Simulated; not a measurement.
**I(V) of Al(100) / 3.5 Å vacuum / Ag(100)**

Wanted: I(V), the biased transmission and the potential profile of Al(100) / 3.5 Å vacuum / Ag(100).

Main program and level: unnamed code; plane-wave DFT, LDA, PAW files; density and current solved under bias between two reservoirs (Landauer), atoms on ideal sites; PAW set soft_1.

### Step 1. Starting point

The cell holds 24 atoms: 12 Al and 12 Ag. Cell: a = 2.862 Å, b = 2.862 Å, c = 62.664 Å, α = 90.0°, β = 90.0°, γ = 90.0°. It derives from Al and Ag. Regions: left lead, 12 atoms (12 Al); right lead, 12 atoms (12 Ag). Vacuum lies along c.

### Step 2. Current against voltage

The density is solved on a 7×7 mesh with one point along the slab's normal, since vacuum closes the cell; the transmission takes a finer 14×14 mesh, because tunnelling weighs small parts of the zone. The current is taken at 300 K, and the energy step of 0.036 eV resolves that Fermi function; the density is filled with the wider smearing of 0.1 eV, which the coarser mesh needs. The outer part of each lead acts as a reservoir. Both signs of the bias are run because the two electrodes differ.

File input.yaml:

```yaml
crystal:
  lattice:
    - [2.862347037, 0.0, 0.0]
    - [0.0, 2.862347037, 0.0]
    - [0.0, 0.0, 62.6644411336]
  atoms:
    - { symbol: Al, position: [0.0, 0.0, 0.1117060948] }
    - { symbol: Al, position: [0.5, 0.5, 0.1440048748] }
    - { symbol: Al, position: [0.0, 0.0, 0.1763036548] }
    - { symbol: Al, position: [0.5, 0.5, 0.2086024349] }
    - { symbol: Al, position: [0.0, 0.0, 0.2409012149] }
    - { symbol: Al, position: [0.5, 0.5, 0.2731999949] }
    - { symbol: Al, position: [0.0, 0.0, 0.305498775] }
    - { symbol: Al, position: [0.5, 0.5, 0.337797555] }
    - { symbol: Al, position: [0.0, 0.0, 0.370096335] }
    - { symbol: Al, position: [0.5, 0.5, 0.4023951151] }
    - { symbol: Al, position: [0.0, 0.0, 0.4346938951] }
    - { symbol: Al, position: [0.5, 0.5, 0.4669926751] }
    - { symbol: Ag, position: [0.5, 0.5, 0.5228457225] }
    - { symbol: Ag, position: [0.0, 0.0, 0.5560682846] }
    - { symbol: Ag, position: [0.5, 0.5, 0.5892908466] }
    - { symbol: Ag, position: [0.0, 0.0, 0.6225134087] }
    - { symbol: Ag, position: [0.5, 0.5, 0.6557359708] }
    - { symbol: Ag, position: [0.0, 0.0, 0.6889585328] }
    - { symbol: Ag, position: [0.5, 0.5, 0.7221810949] }
    - { symbol: Ag, position: [0.0, 0.0, 0.755403657] }
    - { symbol: Ag, position: [0.5, 0.5, 0.788626219] }
    - { symbol: Ag, position: [0.0, 0.0, 0.8218487811] }
    - { symbol: Ag, position: [0.5, 0.5, 0.8550713432] }
    - { symbol: Ag, position: [0.0, 0.0, 0.8882939052] }
kpoints:
  mp_grid: { grid: [7, 7, 1] }
hamiltonian:
  xc: lda
  pseudopotentials: { kind: paw, paw: { folder: soft_1 }, xc_functional: pbe }
scf:
  occupations: { method: fermi_dirac, width: 0.1 }
  max_iter: 80
output:
  current_voltage:
    leads: [[5, 7], [17, 19]]
    bias: [0.8, -0.8, 1.6, -1.6]
    kmesh: [14, 14]
    de: 0.036
    electrode_ends: [11, 12]
  write_potential: true
  write_density: true
  volumetric_format: npy
  elf: true
```

Run with:

```bash
> dft run input.yaml --threads 4 --pin off --max-ram 15360MiB --backend cpu --events-out ev --progress --plain --runs-dir out
```

Numbers of over 12 decimals in the logs are rounded to 6 here.

The program printed:

```text
Engine: dft, x86_64-unknown-linux-gnu
Pseudopotentials: kind: paw
Pseudopotential: Al, paw, valence charge 3, recommended cutoff 420 eV (normal), soft_1/Al.paw
Pseudopotential: Ag, paw, valence charge 19, recommended cutoff 420 eV (normal), soft_1/Ag.paw
Functional definition: SPW92
  exchange = slater_x
  correlation = pw_c
Crystal: 24 atoms, lattice volume = 513.412 Å³
Basis set: ecut = 420 eV, 10061 PW (Γ)
Bands: 159, of which v1, the nominal top of the filled ones, is band 132 counted from 1 (131 counted from 0)
Symmetry: 8 space group operations
Space group: P4mm (ITA 99), of the structure as read, at distance tolerance 8.0e-5 Å
k-points: 10 of 49
Non-local potential: Al, projectors of the file, l = 0: 2, l = 1: 2, l = 2: 1
Non-local potential: Ag, projectors of the file, l = 0: 3, l = 1: 2, l = 2: 2, l = 3: 1
PAW form: soft (Blöchl's): semilocal exchange-correlation on the pseudo side does not see the compensation charge
PAW frozen core: Al, regenerated for the run's functional, and the local potential with it (the file was generated under x = pbe(κ = 0.804, μ = 0.219515), c = pbe(β = 0.066725))
PAW frozen core: Ag, regenerated for the run's functional, and the local potential with it (the file was generated under x = pbe(κ = 0.804, μ = 0.219515), c = pbe(β = 0.066725))
PAW one-centre angular grid: Al, 110 points (default); XC on 64 Gauss nodes
PAW one-centre angular grid: Ag, 590 points (default); XC on 64 Gauss nodes
Initial density: superposition of atomic densities (neutral atoms: chi_scale 0, normalization atom)
Initial wavefunctions: pseudopotential atomic-orbital guess
Functional: x = slater, c = lda
SCF iter   1: F=—  HF=-95660.231947 eV  |F-HF|=—  |Δ(HF+E_count)|=         —  Δρ=7.09e-2  dr2=1.49e3  ethr=3.10e-3  ⟨swp⟩=7.3  Hψ=6530  notcnv=0  defer=27
preconditioner: auto → LDOS  [metal: Δε(μ)=0.014 eV  Ē_g=6.177 eV  σ=0.100 eV  W_gap=0.04  n_scr=132 (ndim 8)  ℏωp=21.2 eV  f_vac=0.173  D(μ)=10.45/eV (n_scr^D=38)  β→1.0]
SCF iter   2: F=—  HF=-95656.480374 eV  |F-HF|=—  |Δ(HF+E_count)|=    3.75e0  Δρ=5.73e-2  dr2=2.86e2  ethr=3.10e-3  ⟨swp⟩=3.2  Hψ=3926  notcnv=0  defer=70
SCF iter   3: F=—  HF=-95651.879385 eV  |F-HF|=—  |Δ(HF+E_count)|=    4.60e0  Δρ=2.37e-2  dr2=1.37e2  ethr=3.10e-3  ⟨swp⟩=2.2  Hψ=3338  notcnv=0  defer=76
SCF iter   4: F=—  HF=-95650.931045 eV  |F-HF|=—  |Δ(HF+E_count)|=   9.48e-1  Δρ=4.44e-3  dr2=1.26e1  ethr=3.10e-3  ⟨swp⟩=2.3  Hψ=2421  notcnv=0  defer=77
SCF iter   5: F=—  HF=-95650.843881 eV  |F-HF|=—  |Δ(HF+E_count)|=   8.72e-2  Δρ=2.68e-3  dr2=1.30e0  ethr=3.10e-3  ⟨swp⟩=1.5  Hψ=1842  notcnv=0  defer=69
SCF iter   6: F=—  HF=-95650.830925 eV  |F-HF|=—  |Δ(HF+E_count)|=   1.30e-2  Δρ=8.57e-4  dr2=3.09e-1  ethr=4.94e-4  ⟨swp⟩=1.2  Hψ=1506  notcnv=0  defer=83
SCF iter   7: F=—  HF=-95650.829097 eV  |F-HF|=—  |Δ(HF+E_count)|=   1.83e-3  Δρ=2.06e-4  dr2=1.08e-2  ethr=1.17e-4  ⟨swp⟩=1.7  Hψ=1610  notcnv=0  defer=83
SCF iter   8: F=—  HF=-95650.827794 eV  |F-HF|=—  |Δ(HF+E_count)|=   1.30e-3  Δρ=7.63e-5  dr2=5.31e-4  ethr=4.07e-6  ⟨swp⟩=2.0  Hψ=2348  notcnv=0  defer=83
SCF iter   9: F=—  HF=-95650.827795 eV  |F-HF|=—  |Δ(HF+E_count)|=   1.40e-6  Δρ=3.44e-5  dr2=2.17e-4  ethr=2.01e-7  ⟨swp⟩=1.1  Hψ=1503  notcnv=0  defer=83
SCF iter  10: F=—  HF=-95650.827823 eV  |F-HF|=—  |Δ(HF+E_count)|=   2.74e-5  Δρ=8.92e-6  dr2=2.48e-6  ethr=8.22e-8  ⟨swp⟩=1.2  Hψ=1504  notcnv=0  defer=83
SCF iter  11: F=—  HF=-95650.827813 eV  |F-HF|=—  |Δ(HF+E_count)|=   9.22e-6  Δρ=9.32e-6  dr2=5.36e-7  ethr=9.39e-10  ⟨swp⟩=2.4  Hψ=2441  notcnv=0  defer=83
SCF iter  12: F=-95650.827813 eV  HF=-95650.827813 eV  |F-HF|=8.77e-8  |Δ(HF+E_count)|=   1.07e-7  Δρ=4.55e-6  dr2=9.23e-8  ethr=3.79e-11  ⟨swp⟩=15.4  Hψ=7841  notcnv=0
SCF 1 converged in 12 iterations: F = -95650.827813 eV  dr2 = 9.23e-8
  greatest PAW one-centre occupation: 1.001 electrons in one spin orbital (limit 2), on the Ag atom at site 14 (counted from 0), in its partial waves of l = 0
bias +0 V, iteration  1: dr2 1.58e-1 eV, mean Fermi level 8.7207 eV
bias +0 V, iteration  2: dr2 3.34e-3 eV, mean Fermi level 8.7196 eV
bias +0 V, iteration  3: dr2 5.53e-4 eV, mean Fermi level 8.7203 eV
bias +0 V, iteration  4: dr2 3.96e-5 eV, mean Fermi level 8.7203 eV
bias +0 V, iteration  5: dr2 2.32e-6 eV, mean Fermi level 8.7203 eV
bias +0 V, iteration  6: dr2 1.98e-7 eV, mean Fermi level 8.7203 eV
bias +0 V, iteration  7: dr2 2.05e-8 eV, mean Fermi level 8.7203 eV
bias +0.8 V, iteration  1: dr2 9.64e1 eV, mean Fermi level 8.6069 eV
bias +0.8 V, iteration  2: dr2 1.24e1 eV, mean Fermi level 8.6535 eV
bias +0.8 V, iteration  3: dr2 9.32e-2 eV, mean Fermi level 8.6950 eV
bias +0.8 V, iteration  4: dr2 3.48e-3 eV, mean Fermi level 8.6948 eV
bias +0.8 V, iteration  5: dr2 1.31e-4 eV, mean Fermi level 8.6960 eV
bias +0.8 V, iteration  6: dr2 5.41e-5 eV, mean Fermi level 8.6963 eV
bias +0.8 V, iteration  7: dr2 8.35e-6 eV, mean Fermi level 8.6962 eV
bias +0.8 V, iteration  8: dr2 7.30e-7 eV, mean Fermi level 8.6962 eV
bias +0.8 V, iteration  9: dr2 6.91e-8 eV, mean Fermi level 8.6963 eV
bias -0.8 V, iteration  1: dr2 1.25e-1 eV, mean Fermi level 8.7338 eV
bias -0.8 V, iteration  2: dr2 1.86e-2 eV, mean Fermi level 8.7354 eV
bias -0.8 V, iteration  3: dr2 3.64e-4 eV, mean Fermi level 8.7388 eV
bias -0.8 V, iteration  4: dr2 8.19e-5 eV, mean Fermi level 8.7384 eV
bias -0.8 V, iteration  5: dr2 9.42e-6 eV, mean Fermi level 8.7387 eV
bias -0.8 V, iteration  6: dr2 1.57e-6 eV, mean Fermi level 8.7387 eV
bias -0.8 V, iteration  7: dr2 1.38e-7 eV, mean Fermi level 8.7387 eV
bias -0.8 V, iteration  8: dr2 1.10e-8 eV, mean Fermi level 8.7387 eV
[...]
bias -1.6 V, iteration  2: dr2 3.95e-2 eV, mean Fermi level 8.7643 eV
bias -1.6 V, iteration  3: dr2 3.33e-3 eV, mean Fermi level 8.7673 eV
bias -1.6 V, iteration  4: dr2 1.29e-3 eV, mean Fermi level 8.7691 eV
bias -1.6 V, iteration  5: dr2 4.72e-5 eV, mean Fermi level 8.7684 eV
bias -1.6 V, iteration  6: dr2 6.06e-6 eV, mean Fermi level 8.7684 eV
bias -1.6 V, iteration  7: dr2 1.02e-6 eV, mean Fermi level 8.7684 eV
bias -1.6 V, iteration  8: dr2 1.18e-7 eV, mean Fermi level 8.7684 eV
bias -1.6 V, iteration  9: dr2 2.46e-8 eV, mean Fermi level 8.7684 eV
transmission: 109 of 1080 steps passed
transmission: 221 of 1080 steps passed
[...]
transmission: 1080 of 1080 steps passed
WARN: The output density's exchange-correlation potential varies sharply where the density is thin. Do not read a vacuum level from v_tot or v_xc, or from such a field of the output density. On a cell that repeats whose density bears no net charge and no dipole along the vacuum's axis use v_es (v_loc + v_h of the components); under efield.dipole_correction with no amplitude use v_es + v_field, which holds any externa [...]
SCF converged after 12 iterations
Free energy (F): -95650.827813 eV
Harris-Foulkes:  -95650.827813 eV  (|F-HF|=8.77e-8)
Internal energy: -95650.577615 eV  (E = F + TS)
E sigma→0 (E₀):  -95650.702714 eV
Entropy (-TS):   -0.250198 eV (-10.425 meV/atom)
Fermi energy:    8.722292 eV
--- Per-component energies (eV) ---
  E_band       = -4579.259925
  E_kinetic    = 5873.099617
  E_local      = -1681251.010945  (includes V_loc(G=0)·N_el)
  E_nonlocal   = 593.318809
  E_hartree    = 839516.001017
  E_xc         = -2339.131971
  E_vxc        = -2758.345370  (∫ρ·V_xc dr)
  E_paw        = -51224.545147  (= ΣΔE_a)
  E_vpaw       = -6068.378855  (= ΣTr[D̂ρ^β])
  E_aug_tail   = 0.004239  (compensation charges beyond the density's cutoff)
  E_ewald      = 793172.320472
  E_core_change = 9.366294  (= ΣΔE_core)
  E_smearing   = -0.250198  (= −TS)
  E_closure    = -0.000000  (closes the sum)
  Σ components = -95650.827813   (vs F -95650.827813, Δ=0.00e0)
--- Band table (eV; the first three rows and the last of 10) ---
  k-point 0: bands = [... 128 lower, 6.2756, 6.9233, 7.7778, 8.1834, 8.8625, 9.3564, 9.8230, 10.1990, ... 23 higher]
  k-point 1: bands = [... 128 lower, 6.9653, 7.7284, 8.3826, 8.8027, 9.5249, 9.9736, 10.3208, 10.4872, ... 23 higher]
  k-point 2: bands = [... 128 lower, 7.0573, 7.2479, 7.4464, 7.6100, 7.9442, 8.1848, 8.5302, 9.0657, ... 23 higher]
  k-point 9: bands = [... 128 lower, 8.7240, 9.1874, 9.2929, 9.3555, 9.3569, 9.3948, 9.4617, 9.6444, ... 23 higher]
--- Current–voltage curve ---
  leads      : [5, 7] from 7.00 to 29.26 and [17, 19] from 32.76 to 55.66 Å, reservoirs outside 21.17 and 41.09
  electrodes : end at 29.26 and 32.76 Å
  density    : 205 bands, filled at a thermal energy of 1.000e-1 eV; current at 300 K
  bias (V)   current (A)   every other point   every other energy   edges, levels   drop (V)   electrons moved   misfit (meV)   iterations
        +0      0.0000e0            0.0000e0             0.0000e0        0.0000e0     +0.000            0.00e0          103.4   7
      +0.8     2.0434e-5           2.1977e-5            2.0429e-5      5.7904e-10     +0.528           1.27e-2          127.5   9
      -0.8    -2.0191e-5          -2.3582e-5           -2.0209e-5       9.0590e-9     -0.488          -1.01e-2           79.8   8
      +1.6     4.0946e-5           4.2811e-5            4.0954e-5       3.3350e-9     +0.971           2.18e-2          178.0   8
      -1.6    -4.1249e-5          -4.4514e-5           -4.1248e-5       2.4531e-9     -1.021          -2.15e-2           93.6   9
  At 0 V the conductance is 2.5058e-5 S, 3.0585e14 S/m².
```

Run time: 6 min. Hardware: 4 threads of Intel Xeon Platinum 8488C (Sapphire Rapids), shared host; peak memory 2.9 GiB; 22 min of CPU time.

This step gave:

* free energy: -95650.8278 eV
* energy at zero smearing: -95650.7027 eV
* Fermi energy: 8.722 eV
* conductance at 0 V: 3.06e14 S/m²
* conductance at 0 V per cell: 0.3234 G₀
* current at 0.8 V: 2.04e-5 A
* voltage drop at 0.8 V: 0.5278 V
* current at -0.8 V: -2.02e-5 A
* voltage drop at -0.8 V: -0.4876 V
* current at 1.6 V: 4.09e-5 A
* voltage drop at 1.6 V: 0.9709 V
* current at -1.6 V: -4.12e-5 A
* voltage drop at -1.6 V: -1.021 V
* cell area: 8.193 Å²
* I/V at the lowest positive bias, per cell: 0.3297 G₀

Cell area 8.193 Å². Current through one cell, I against bias:

| bias (V) | current through one cell, I (μA) |
| --- | --- |
| -1.60 | -41.2 |
| -0.80 | -20.2 |
| 0.00 | 0 |
| 0.80 | 20.4 |
| 1.60 | 40.9 |

Curves for up to five of the biases; the window between the two Fermi levels is ±V/2. The transmission per spin, zone mean by energy, zero at the mean Fermi level; read off at these points:

| energy (eV) | 0 V | 0.8 V | -0.8 V | 1.6 V | -1.6 V |
| --- | --- | --- | --- | --- | --- |
| -1.080 | - | - | - | 0.254 | 0.210 |
| -0.972 | - | - | - | 0.238 | 0.220 |
| -0.864 | - | - | - | 0.246 | 0.228 |
| -0.756 | - | - | - | 0.257 | 0.231 |
| -0.648 | - | 0.262 | 0.264 | 0.262 | 0.252 |
| -0.540 | - | 0.282 | 0.266 | 0.261 | 0.264 |
| -0.432 | - | 0.278 | 0.267 | 0.288 | 0.277 |
| -0.324 | - | 0.290 | 0.295 | 0.304 | 0.277 |
| -0.216 | 0.298 | 0.309 | 0.301 | 0.302 | 0.316 |
| -0.180 | 0.308 | 0.321 | 0.307 | 0.330 | 0.323 |
| -0.108 | 0.302 | 0.328 | 0.314 | 0.317 | 0.319 |
| 0.000 | 0.321 | 0.334 | 0.313 | 0.331 | 0.327 |
| 0.108 | 0.346 | 0.333 | 0.352 | 0.352 | 0.355 |
| 0.180 | 0.361 | 0.336 | 0.356 | 0.373 | 0.373 |
| 0.216 | 0.360 | 0.338 | 0.349 | 0.369 | 0.376 |
| 0.324 | - | 0.364 | 0.362 | 0.376 | 0.367 |
| 0.432 | - | 0.391 | 0.388 | 0.370 | 0.390 |
| 0.540 | - | 0.408 | 0.404 | 0.367 | 0.397 |
| 0.648 | - | 0.391 | 0.398 | 0.399 | 0.413 |
| 0.756 | - | - | - | 0.410 | 0.416 |
| 0.864 | - | - | - | 0.364 | 0.426 |
| 0.972 | - | - | - | 0.382 | 0.441 |
| 1.080 | - | - | - | 0.416 | 0.469 |

The open channels of the leads at 0 V, zone mean by energy, zero at the Fermi level:

| energy (eV) | channels left | channels right |
| --- | --- | --- |
| -0.288 | 1.62 | 0.883 |
| -0.252 | 1.64 | 0.883 |
| -0.216 | 1.56 | 0.883 |
| -0.180 | 1.60 | 0.923 |
| -0.144 | 1.60 | 0.923 |
| -0.108 | 1.62 | 0.883 |
| -0.072 | 1.66 | 0.883 |
| -0.036 | 1.68 | 0.883 |
| 0.000 | 1.70 | 0.883 |
| 0.036 | 1.58 | 0.883 |
| 0.072 | 1.70 | 0.883 |
| 0.108 | 1.70 | 0.903 |
| 0.144 | 1.70 | 0.883 |
| 0.180 | 1.68 | 0.923 |
| 0.216 | 1.72 | 0.923 |
| 0.252 | 1.63 | 0.923 |
| 0.288 | 1.63 | 0.923 |

Table of Hartree potential energy less that at 0 V, planar mean by z:

| z (Å) | 0.8 V (eV) | -0.8 V (eV) | 1.6 V (eV) | -1.6 V (eV) |
| --- | --- | --- | --- | --- |
| 0.0 | -0.0166 | 0.0083 | -0.0519 | 0.0273 |
| 2.5 | 0.163 | -0.188 | 0.320 | -0.355 |
| 5.0 | 0.335 | -0.356 | 0.671 | -0.690 |
| 7.5 | 0.377 | -0.372 | 0.747 | -0.734 |
| 10.0 | 0.363 | -0.352 | 0.719 | -0.701 |
| 12.5 | 0.354 | -0.355 | 0.703 | -0.698 |
| 15.0 | 0.337 | -0.334 | 0.664 | -0.660 |
| 17.5 | 0.313 | -0.299 | 0.609 | -0.598 |
| 20.0 | 0.292 | -0.268 | 0.572 | -0.555 |
| 22.5 | 0.290 | -0.271 | 0.568 | -0.564 |
| 25.0 | 0.283 | -0.252 | 0.565 | -0.515 |
| 27.5 | 0.257 | -0.238 | 0.491 | -0.495 |
| 30.0 | 0.213 | -0.175 | 0.388 | -0.384 |
| 32.5 | -0.263 | 0.201 | -0.486 | 0.405 |
| 35.0 | -0.253 | 0.228 | -0.441 | 0.443 |
| 37.5 | -0.249 | 0.210 | -0.444 | 0.441 |
| 40.0 | -0.234 | 0.208 | -0.389 | 0.449 |
| 42.5 | -0.258 | 0.244 | -0.455 | 0.499 |
| 45.0 | -0.271 | 0.256 | -0.542 | 0.518 |
| 47.5 | -0.309 | 0.300 | -0.653 | 0.604 |
| 50.0 | -0.353 | 0.366 | -0.731 | 0.720 |
| 52.5 | -0.399 | 0.407 | -0.818 | 0.792 |
| 55.0 | -0.415 | 0.420 | -0.848 | 0.828 |
| 57.5 | -0.373 | 0.402 | -0.789 | 0.788 |
| 60.0 | -0.207 | 0.218 | -0.448 | 0.435 |
| 62.5 | -0.0284 | 0.0212 | -0.0764 | 0.0525 |

ELF in the ca plane at fractional y = 0.000, with atoms of Al and Ag within 0.2 Å of it. It is the smooth field of the valence electrons, not physical close to the nuclei.

Values, 5 rows by 16 columns, each cell a mean:
```
0.17 0.46 0.30 0.45 0.15 0.46 0.30 0.15 0.07 0.14 0.18 0.45 0.47 0.17 0.16 0.38
0.60 0.56 0.51 0.59 0.59 0.58 0.59 0.35 0.11 0.16 0.18 0.24 0.24 0.18 0.17 0.22
0.62 0.58 0.59 0.58 0.62 0.59 0.69 0.43 0.12 0.16 0.18 0.18 0.18 0.18 0.18 0.19
0.48 0.54 0.44 0.57 0.47 0.56 0.50 0.28 0.10 0.15 0.18 0.30 0.31 0.18 0.17 0.26
0.19 0.42 0.26 0.40 0.17 0.42 0.24 0.12 0.07 0.14 0.18 0.51 0.53 0.17 0.16 0.42
```
Columns run along c (16.0 Å, from fractional 0.37 to 0.62 of the cell), rows up along a (2.9 Å). Atoms in or near the plane, at fractional coordinates: Al at (0.37, 0.00), Al at (0.43, 0.00), Ag at (0.56, 0.00), Ag at (0.62, 0.00).

Valence density in the ca plane at fractional y = 0.000, with atoms of Al and Ag within 0.2 Å of it. It is the smooth field of the valence electrons, not physical close to the nuclei.

Ten steps, logarithmic in the rise over the least value, from '0' (0 e/Å³) to '9' (19 e/Å³), each cell a mean:
```
00111000111001110000000000000137997410001258
11111111111111111100000000001124665211111136
11111111111111111110000000111112332111111113
11111111111111111110000000111111111111111111
11111111111111111110000000111111221111111112
11111111111111111100000000011113553211111124
00111101111001111000000000000136886310001247
00111000111000110000000000000147998410001269
```
Columns run along c (16.0 Å, from fractional 0.37 to 0.62 of the cell), rows up along a (2.9 Å). Atoms in or near the plane, at fractional coordinates: Al at (0.37, 0.00), Al at (0.43, 0.00), Ag at (0.56, 0.00), Ag at (0.62, 0.00).

Electrostatic potential energy in the ca plane at fractional y = 0.000, with atoms of Al and Ag within 0.2 Å of it. With pseudopotentials it is smooth inside the atoms' cores, unlike the true potential.

Values in eV, 5 rows by 16 columns, each cell a mean:
```
  0   4  10   0   0   3  11  13  13  13  11 -12 -13  10  11  -9
  0   8   9   7   0   8   9  12  13  11  11   2   1  11  11   5
  7   9   8   9   7  10   8  11  13  10  11  10   9  11  10  10
 -5   7  10   4  -5   7  10  12  13  12  11  -5  -6  11  11  -1
  6   3  11  -1   7   2  11  13  13  13  11 -11 -11  10  12 -10
```
Columns run along c (16.0 Å, from fractional 0.37 to 0.62 of the cell; values clipped at the 3rd and 97th percentile), rows up along a (2.9 Å). Atoms in or near the plane, at fractional coordinates: Al at (0.37, 0.00), Al at (0.43, 0.00), Ag at (0.56, 0.00), Ag at (0.62, 0.00).

The biased cycles converged, and the potential of a lead differs from one period to the next by at most 178 meV, more than the few hundredths of an eV wanted.

By hand: at 1.6 V the transmission averages 0.330 per spin between −V/2 and V/2, so I ≈ G0 T V = 7.748×10⁻⁵ S × 0.330 × 1.6 V = 4.1e-5 A, against 4.1e-5 A from the program's sum.

### Step 3. Differences of the sweep

This step: plane-wave DFT, LDA, PAW files; density and current solved under bias between two reservoirs (Landauer), differences of the sweep; PAW set soft_1.

Table of dI/dV by differences by bias:

| bias (V) | dI/dV by differences (G0 a cell) |
| --- | --- |
| -1.200 | 0.340 |
| -0.400 | 0.326 |
| 0.400 | 0.330 |
| 1.200 | 0.331 |

Rectification, by row:

| \|V\| (V) | I(+V) / \|I(-V)\| |
| --- | --- |
| 0.8 | 1.012 |
| 1.6 | 0.9927 |

### Step 4. What came out

| Quantity | Value |
| --- | --- |
| conductance at 0 V | 3.1e14 S/m² |
| current density at -1.6 V | -5.03e14 A/m² |
| current density at -0.8 V | -2.46e14 A/m² |
| current density at 0.8 V | 2.49e14 A/m² |
| current density at 1.6 V | 5.00e14 A/m² |
| voltage drop at 1.6 V | 0.971 V |

In words: The junction passes 5.0e14 A/m² at 1.6 V and has a conductance of 3.1e14 S/m² at 0 V. With 0.32 G0 per surface cell the junction lies between tunnelling and contact. 60.7 % of the bias falls between the cuts in the two leads at 1.6 V, the rest at the reservoirs. From 0.8 to 1.6 V in size, I/V changes by a factor of 1.0 on the positive branch (near linear) and 1.0 on the negative one (near linear). At ±1.6 V the two directions differ by 0.74 % (4.0 % on the half mesh), too little to show a rectification. The leads' potential fails to repeat by up to 178 meV, more than the few hundredths of an eV wanted. On every other k-point the current differs by up to 17 % (at -0.8 V), so the mesh isn't converged. Ag(100) is compressed by 0.94 % in plane to fit Al(100), at its own atomic volume.

[Logs are printed without paths, hosts, clocks, repeated set-up lines and the standing remarks that a program may print on its own settings, such as how far it seeks lower states.]

[Hosts, paths, dates, database ids (printed as entryN), source tags and the programs' standing remarks are cut or masked in the printed files.]
